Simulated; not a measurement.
# Simulated STM of Fe(100)-(3x1)-N, hollow site, part 5 of 5

What would an STM show on Fe(100)-(3x1)-N, hollow site at several biases?

Plane-wave DFT, PBE-D3(BJ), built-in PAW (the session's first sound run).

So far, work function, upper face (eV): step 2 (relaxation, PBE D3(BJ)) 4.08; step 3 (band densities for the images, PBE D3(BJ)) 4.07; step 4 (another functional: hamiltonian.xc = "lda") 4.46; step 5 (another functional: hamiltonian.xc = "r2scan") 3.95.

**7. A changed input**

Level of this step: plane-wave DFT, PBE-D3(BJ), built-in PAW; Tersoff-Hamann images.

Another changed input: it repeats the earlier run that gave the images with scf.occupations.width from 0.05 removed and scf.occupations.method from fermi_dirac to tetrahedron_uncorrected; its output block differs too.

Input file input.yaml:

```yaml
crystal:
  lattice:
    - [8.61, 0.0, 0.0]
    - [0.0, 2.87, 0.0]
    - [0.0, 0.0, 23.24]
  atoms:
    - { symbol: Fe, position: [1.7e-09, 0.0, 0.3657487091], spin: 2.5 }
    - { symbol: Fe, position: [0.3333333317, 0.0, 0.3657487091], spin: 2.5 }
    - { symbol: Fe, position: [0.6666666667, 0.0, 0.3657487091], spin: 2.5 }
    - { symbol: Fe, position: [0.1666666667, 0.5, 0.4274956971], spin: 2.5 }
    - { symbol: Fe, position: [0.5000000017, 0.5, 0.4274956971], spin: 2.5 }
    - { symbol: Fe, position: [0.8333333317, 0.5, 0.4274956971], spin: 2.5 }
    - { symbol: Fe, position: [-0.0040853075, 0.0, 0.4905012781], spin: 2.5 }
    - { symbol: Fe, position: [0.3374186408, 0.0, 0.4905012781], spin: 2.5 }
    - { symbol: Fe, position: [0.6666666667, 0.0, 0.4908933112], spin: 2.5 }
    - { symbol: Fe, position: [0.1666666667, 0.5, 0.5443807609], spin: 2.5 }
    - { symbol: Fe, position: [0.4989654716, 0.5, 0.553394527], spin: 2.5 }
    - { symbol: Fe, position: [0.8343678618, 0.5, 0.553394527], spin: 2.5 }
    - { symbol: Fe, position: [0.015490984, 0.0, 0.612013303], spin: 2.5 }
    - { symbol: Fe, position: [0.3178423494, 0.0, 0.612013303], spin: 2.5 }
    - { symbol: Fe, position: [0.6666666667, 0.0, 0.6115390385], spin: 2.5 }
    - { symbol: "N", position: [0.1666666667, 0.5, 0.6248981204] }
magnetization:
  spin_polarized: true
kpoints:
  mp_grid: { grid: [8, 20, 1] }
hamiltonian:
  xc: pbe
  dispersion: d3bj
scf:
  occupations: { method: tetrahedron_uncorrected }
  convergence: { dr2_threshold: 1.0e-09 }
  n_extra_bands: 31
efield:
  axis: 3
  dipole_correction: true
  ramp_position: 0.97
  ramp_width: 0.06
output:
  band_densities: [{ e_range: [-1.0, 0] }, { e_range: [0, 1.0] }]
  write_potential: true
  write_density: true
  volumetric_format: npy
```

Launch:

```console
$ dft run input.yaml --threads 8 --pin off --max-ram 12288MiB --backend cpu --events-out ev --progress --plain --runs-dir out
```

Numbers of over 12 decimals in the logs are rounded to 6 here.

The program printed:

```text
[...]
Crystal: 16 atoms, lattice volume = 574.277 Å³
Basis set: ecut = 420 eV, 11221 PW (Γ)
Bands: 154, of which v1, the nominal top of the filled ones, is band 123 counted from 1 (122 counted from 0)
Symmetry: 4 space group operations
k-points: 55 of 160
[...]
Starting moments: Σ|m| = 37.5 μB on 15 of 16 sites
[...]
SCF iter   1: F=—  HF=-67595.707887 eV  |F-HF|=—  |Δ(HF+E_count)|=         —  Δρ=7.36e-2 (↑2.64e-2 ↓7.36e-2)  dr2=1.44e2  dr2_m=8.20e0  M=38.506 μB ∫|m|=38.850 μB  β_m=0.30  ethr=3.10e-3  p=-0.000 e·Å  D=-3.69e-6 V/Å  ΔV_dip=0.00 eV  dr2_dipole=9.45e-1  V_vac-E_F(+/−)=8.63/8.63 eV  ⟨swp⟩=7.8  Hψ=81623  notcnv=0  defer=41
[...]
SCF iter  10: F=—  HF=-67588.570310 eV  |F-HF|=—  |Δ(HF+E_count)|=   2.46e-1  Δρ=1.49e-2 (↑1.14e-2 ↓1.49e-2)  dr2=2.43e0  dr2_m=5.94e-1  M=37.624 μB ∫|m|=39.103 μB  β_m=1.20  ethr=1.81e-3  p=-0.040 e·Å  D=-1.25e-2 V/Å  ΔV_dip=0.29 eV  dr2_dipole=2.01e-1  V_vac-E_F(+/−)=4.43/4.14 eV  ⟨swp⟩=2.1  Hψ=23572  notcnv=0  defer=767
[...]
spin-set hold released at iteration 10 (site moments contracting): the magnetisation degrees of freedom join the quasi-Newton model from the next iteration; the mixer history was flushed
SCF iter  11: F=—  HF=-67601.223234 eV  |F-HF|=—  |Δ(HF+E_count)|=    1.27e1  Δρ=1.38e-1 (↑7.43e-2 ↓1.38e-1)  dr2=9.07e2  dr2_m=2.18e1  M=29.555 μB ∫|m|=31.461 μB  β_m=1.20  ethr=9.93e-4  p=-0.378 e·Å  D=-1.19e-1 V/Å  ΔV_dip=2.77 eV  dr2_dipole=2.61e2  V_vac-E_F(+/−)=5.03/2.26 eV  ⟨swp⟩=4.3  Hψ=51549  notcnv=0  defer=723  κ⁻¹=1.0e0(r=1)
[...]
SCF iter  84: F=-67588.916395 eV  HF=-67588.916395 eV  |F-HF|=5.68e-10  |Δ(HF+E_count)|=  7.28e-10  Δρ=1.81e-7 (↑7.23e-8 ↓1.81e-7)  dr2=4.78e-10  dr2_m=3.52e-11  M=38.542 μB ∫|m|=40.419 μB  ethr=1.00e-12  p=-0.027 e·Å  D=-8.61e-3 V/Å  ΔV_dip=0.20 eV  dr2_dipole=6.63e-11  V_vac-E_F(+/−)=4.07/3.87 eV  ⟨swp⟩=2.0  Hψ=30871  notcnv=0
[...]
SCF 1 converged in 84 iterations: F = -67588.916395 eV  dr2 = 4.78e-10
[...]
SCF converged after 84 iterations
Magnetization: 38.5422 μB (141.7711 up, 103.2289 down)
Absolute magnetization: 40.4204 μB (∫|ρ↑−ρ↓|, with the PAW one-centre terms)
[...]
Per-site moments (μB) at R_I (Å): [(2.994409, 1.025266), (2.994409, 1.025266), (2.987230, 1.025266), (2.463564, 1.025266), (2.454953, 1.024028), (2.454953, 1.024028), (2.487293, 0.992450), (2.487293, 0.992450), (2.596248, 1.031574), (1.738254, 0.771880), (2.439124, 1.007889), (2.439124, 1.007889), (2.215682, 0.808659), (2.215682, 0.808659), (2.957381, 1.007889), (-0.069097, 0.771880)]
Free energy (F): -67588.916395 eV
[...]
Internal energy: -67588.916357 eV  (E = F + TS)
E sigma→0 (E₀):  -67588.916395 eV
Entropy (-TS):   -0.000038 eV (-0.002 meV/atom)
Fermi energy:    3.043434 eV
Dipole field:    D = -0.008605 V/Å  (p = -0.027311 e·Å, saw-weighted, corrected)
Work function:   Φ+ = 4.0717 eV   Φ− = 3.8717 eV
[...]
--- Band table (eV; the first three rows and the last of 110) ---
  k-point 0 ↑: bands = [... 119 lower, 1.5244, 1.5584, 1.5833, 1.5861, 1.5899, 1.6219, 1.6499, 1.6629, ... 27 higher]
  k-point 1 ↑: bands = [... 119 lower, 1.5430, 1.5545, 1.5591, 1.5736, 1.6246, 1.6604, 1.6727, 1.6889, ... 27 higher]
  k-point 2 ↑: bands = [... 119 lower, 1.5304, 1.5603, 1.6056, 1.6140, 1.6182, 1.6810, 1.6952, 1.7015, ... 27 higher]
  k-point 54 ↓: bands = [... 119 lower, 4.4796, 4.4901, 4.4913, 4.5031, 4.5695, 4.6632, 4.6959, 4.6991, ... 27 higher]
--- Band densities, each state counted as filled ---
  window                                       electrons  max residual (eV)  cut levels
  e_range: [-1, 0]                 10.168750 + 10.912500             6.2e-6           0
  e_range: [0, 1]                   3.381250 + 12.487500             5.7e-6           0
```

It took 22 min on 8 threads of Arm Neoverse V2, shared host; peak memory 11 GiB; 2.9 h of CPU time.

This step gave:

```yaml
total_moment: 38.54 μB
work_function_upper_face: 4.072 eV
work_function_lower_face: 3.872 eV
dipole_along_the_normal: -0.02731 e·Å
decay_constant_at_minus_1_v: 1.111 Å⁻¹
decay_constant_at_plus_1_v: 1.005 Å⁻¹
step_between_the_vacuum_levels: 0.2000 eV
```

Tip height over the top atom over a1 and a2. Constant current at the density 1.129e-04 e/Å^3, sample bias -1 V.

Ten even steps from '0' (2.80 Å) to '9' (3.08 Å):
```
864200024689999988776778899999
764200024679999988776778899999
764200024678999988776778899998
764200024678999987766677899998
764200024678999987766677899998
754200024578999887766677889998
754200024578999887766677889998
754200024578999887766677889998
753200023578899887766677889988
753200023578899887766677889988
753200023578899887766677889988
754200024578999887766677889998
754200024578999887766677889998
754200024578999887766677889998
764200024678999987766677899998
764200024678999987766677899998
764200024678999988776778899998
764200024679999988776778899999
864200024689999988776778899999
864200024689999988776778899999
```
Columns: a1 from 0 to 0.967; rows upwards: a2 from 0 to 0.95.

Tip height over the top atom over a1 and a2. Constant current at the density 1.130e-04 e/Å^3, sample bias -1 V, tip polarisation 0.4 along the up spin.

Ten even steps from '0' (2.81 Å) to '9' (3.08 Å):
```
875200025789999988777778899999
864200024689999887777777889999
864200024689999887777777889999
864200024689999887777777889999
764200024678999887777777889998
764200024678998877776777788998
764210124678888877766677788888
764210124678888877766677788888
754210124578888877766677788888
754210124578888877666667788888
754210124578888877766677788888
764210124678888877766677788888
764210124678888877766677788888
764200024678998877776777788998
764200024678999887777777889998
864200024689999887777777889999
864200024689999887777777889999
864200024689999887777777889999
875200025789999988777778899999
875200025789999988777778899999
```
Columns: a1 from 0 to 0.967; rows upwards: a2 from 0 to 0.95.

Tip height over the top atom over a1 and a2. Constant current at the density 3.816e-04 e/Å^3, sample bias +1 V.

Values in Å, 12 rows by 16 columns, each cell a mean:
```
2.94 2.86 2.78 2.79 2.87 2.95 3.01 3.04 3.09 3.14 3.17 3.17 3.14 3.09 3.04 3.00
2.93 2.85 2.78 2.78 2.86 2.94 2.99 3.04 3.09 3.14 3.17 3.17 3.13 3.08 3.03 2.99
2.92 2.83 2.76 2.77 2.85 2.92 2.98 3.03 3.08 3.14 3.17 3.17 3.13 3.07 3.02 2.97
2.89 2.81 2.75 2.76 2.82 2.90 2.96 3.01 3.07 3.13 3.17 3.17 3.13 3.06 3.00 2.95
2.88 2.80 2.74 2.74 2.81 2.88 2.94 3.00 3.07 3.13 3.17 3.17 3.12 3.06 2.99 2.94
2.87 2.79 2.73 2.74 2.80 2.88 2.94 2.99 3.06 3.13 3.17 3.17 3.12 3.05 2.99 2.93
2.87 2.79 2.74 2.74 2.80 2.88 2.94 3.00 3.07 3.13 3.17 3.17 3.12 3.06 2.99 2.93
2.89 2.81 2.74 2.75 2.82 2.89 2.95 3.01 3.07 3.13 3.17 3.17 3.13 3.06 3.00 2.95
2.91 2.82 2.76 2.76 2.84 2.91 2.97 3.02 3.08 3.14 3.17 3.17 3.13 3.07 3.01 2.97
2.93 2.84 2.77 2.78 2.86 2.94 2.99 3.03 3.09 3.14 3.17 3.17 3.13 3.08 3.03 2.99
2.94 2.86 2.78 2.79 2.87 2.95 3.00 3.04 3.09 3.14 3.17 3.17 3.14 3.08 3.04 3.00
2.95 2.86 2.79 2.79 2.88 2.96 3.01 3.05 3.09 3.14 3.17 3.17 3.14 3.09 3.04 3.00
```
Columns: a1 from 0 to 0.967; rows upwards: a2 from 0 to 0.95.

Tip height over the top atom over a1 and a2. Constant current at the density 3.337e-04 e/Å^3, sample bias +1 V, tip polarisation 0.4 along the up spin.

Ten even steps from '_' (2.72 Å) to '@' (3.23 Å):
```
----::..______..::----==++++**##%%%%@@@@@@@@@@%%%%##**++++==
----::..______..::----==++++**##%%%%@@@@@@@@@@%%%%##**++++==
--::::..______..::::--====++**####%%@@@@@@@@@@%%####**++====
--::....______....::--====++**####%%@@@@@@@@@@%%####**++====
--::..__________..::----==++****##%%@@@@@@@@@@%%##****++==--
::::..__________..::::--==++++**##%%@@@@@@@@@@%%##**++++==--
::....__________....::--====++**##%%@@@@@@@@@@%%##**++====--
::....__________....::----==++**##%%@@@@@@@@@@%%##**++==----
::....__________....::----==++**##%%@@@@@@@@@@%%##**++==----
::..______________..::::--==++**##%%@@@@@@@@@@%%##**++==--::
::....__________....::----==++**##%%@@@@@@@@@@%%##**++==----
::....__________....::----==++**##%%@@@@@@@@@@%%##**++==----
::....__________....::--====++**##%%@@@@@@@@@@%%##**++====--
::::..__________..::::--==++++**##%%@@@@@@@@@@%%##**++++==--
--::..__________..::----==++****##%%@@@@@@@@@@%%##****++==--
--::....______....::--====++**####%%@@@@@@@@@@%%####**++====
--::::..______..::::--====++**####%%@@@@@@@@@@%%####**++====
----::..______..::----==++++**##%%%%@@@@@@@@@@%%%%##**++++==
----::..______..::----==++++**##%%%%@@@@@@@@@@%%%%##**++++==
----::..______..::----==++++**##%%%%@@@@@@@@@@%%%%##**++++==
```
Columns: a1 from 0 to 0.967; rows upwards: a2 from 0 to 0.95.

| quantity | this run | earlier run | difference |
| --- | --- | --- | --- |
| work function, upper face (eV) | 4.072 | 4.072 | -3.4e-4 |
| work function, lower face (eV) | 3.872 | 3.872 | -8.3e-5 |
| dipole along the normal (e·Å) | -0.02731 | -0.02735 | 3.5e-5 |
| total moment (μB) | 38.54 | 38.58 | -0.041 |
| decay constant at -1 V (Å⁻¹) | 1.111 | 1.112 | -0.0011 |
| corrugation at -1 V, setpoint from 3 Å (Å) | 0.2868 | 0.2889 | -0.0021 |
| corrugation at -1 V, setpoint from 3 Å, polarised tip (Å) | 0.2689 | 0.2704 | -0.0015 |
| decay constant at +1 V (Å⁻¹) | 1.005 | 1.005 | 1.3e-4 |
| corrugation at +1 V, setpoint from 3 Å (Å) | 0.4593 | 0.4675 | -0.0082 |

What moves beyond 0.01 in its unit (for the dipole 0.5 % and 5e-5 e·Å, for corrugations under 0.1 Å a tenth of their size): total moment (-0.0406 μB).

**8. What came out**

```
work function                                                         : 4.07 eV
filled states, sample bias -0.3 V, setpoint the mean density at 3 Å   : corrugation 0.25 Å, highest 0.8 Å off the nearest upper atom (Fe)
filled states, sample bias -0.3 V, setpoint the mean density at 4.5 Å : corrugation 0.12 Å, highest 1.0 Å off the nearest upper atom (Fe)
filled states, sample bias -1 V, setpoint the mean density at 3 Å     : corrugation 0.29 Å, highest 1.0 Å off the nearest upper atom (Fe)
filled states, sample bias -1 V, setpoint the mean density at 4.5 Å   : corrugation 0.16 Å, highest 1.1 Å off the nearest upper atom (Fe)
filled states, sample bias -2 V, setpoint the mean density at 3 Å     : corrugation 0.34 Å, highest 1.3 Å off the nearest upper atom (Fe)
filled states, sample bias -2 V, setpoint the mean density at 4.5 Å   : corrugation 0.21 Å, highest 1.4 Å off the nearest upper atom (Fe)
empty states, sample bias +0.3 V, setpoint the mean density at 3 Å    : corrugation 0.30 Å, highest 1.0 Å off the nearest upper atom (Fe)
empty states, sample bias +0.3 V, setpoint the mean density at 4.5 Å  : corrugation 0.19 Å, highest 1.1 Å off the nearest upper atom (Fe)
empty states, sample bias +1 V, setpoint the mean density at 3 Å      : corrugation 0.47 Å, highest over Fe
empty states, sample bias +1 V, setpoint the mean density at 4.5 Å    : corrugation 0.48 Å, highest over Fe
empty states, sample bias +2 V, setpoint the mean density at 3 Å      : corrugation 0.63 Å, highest over Fe
empty states, sample bias +2 V, setpoint the mean density at 4.5 Å    : corrugation 0.52 Å, highest over Fe
```

**Reading.** The bright spots lie over a point to the side of Fe or, by bias and height, over a site between the upper atoms in the filled states and over a point to the side of Fe or, by bias and height, over a site between the upper atoms or, by bias and height, over Fe in the empty states, with corrugations from 0.12 to 0.63 Å. Between 3 and 5 Å the density falls as exp(−2κz) with κ from 0.96 to 1.17 Å⁻¹, so the current drops by a factor of 6.8 to 10 per ångström. A spin-polarised tip changes the corrugation; over all biases run the largest change is from 0.30 to 0.22 Å. The Tersoff-Hamann model takes an s-wave tip and leaves out forces between tip and sample. The in-plane cell was held at the value typed in, not relaxed. The magnetic order is the one reached from the typed start; other orders were not compared.

[Logs are printed without paths, hosts, clocks, repeated set-up lines and the standing remarks that a program may print on its own settings, such as how far it seeks lower states.]

[Hosts, paths, dates, database ids (printed as entryN), source tags and the programs' standing remarks are cut or masked in the printed files.]
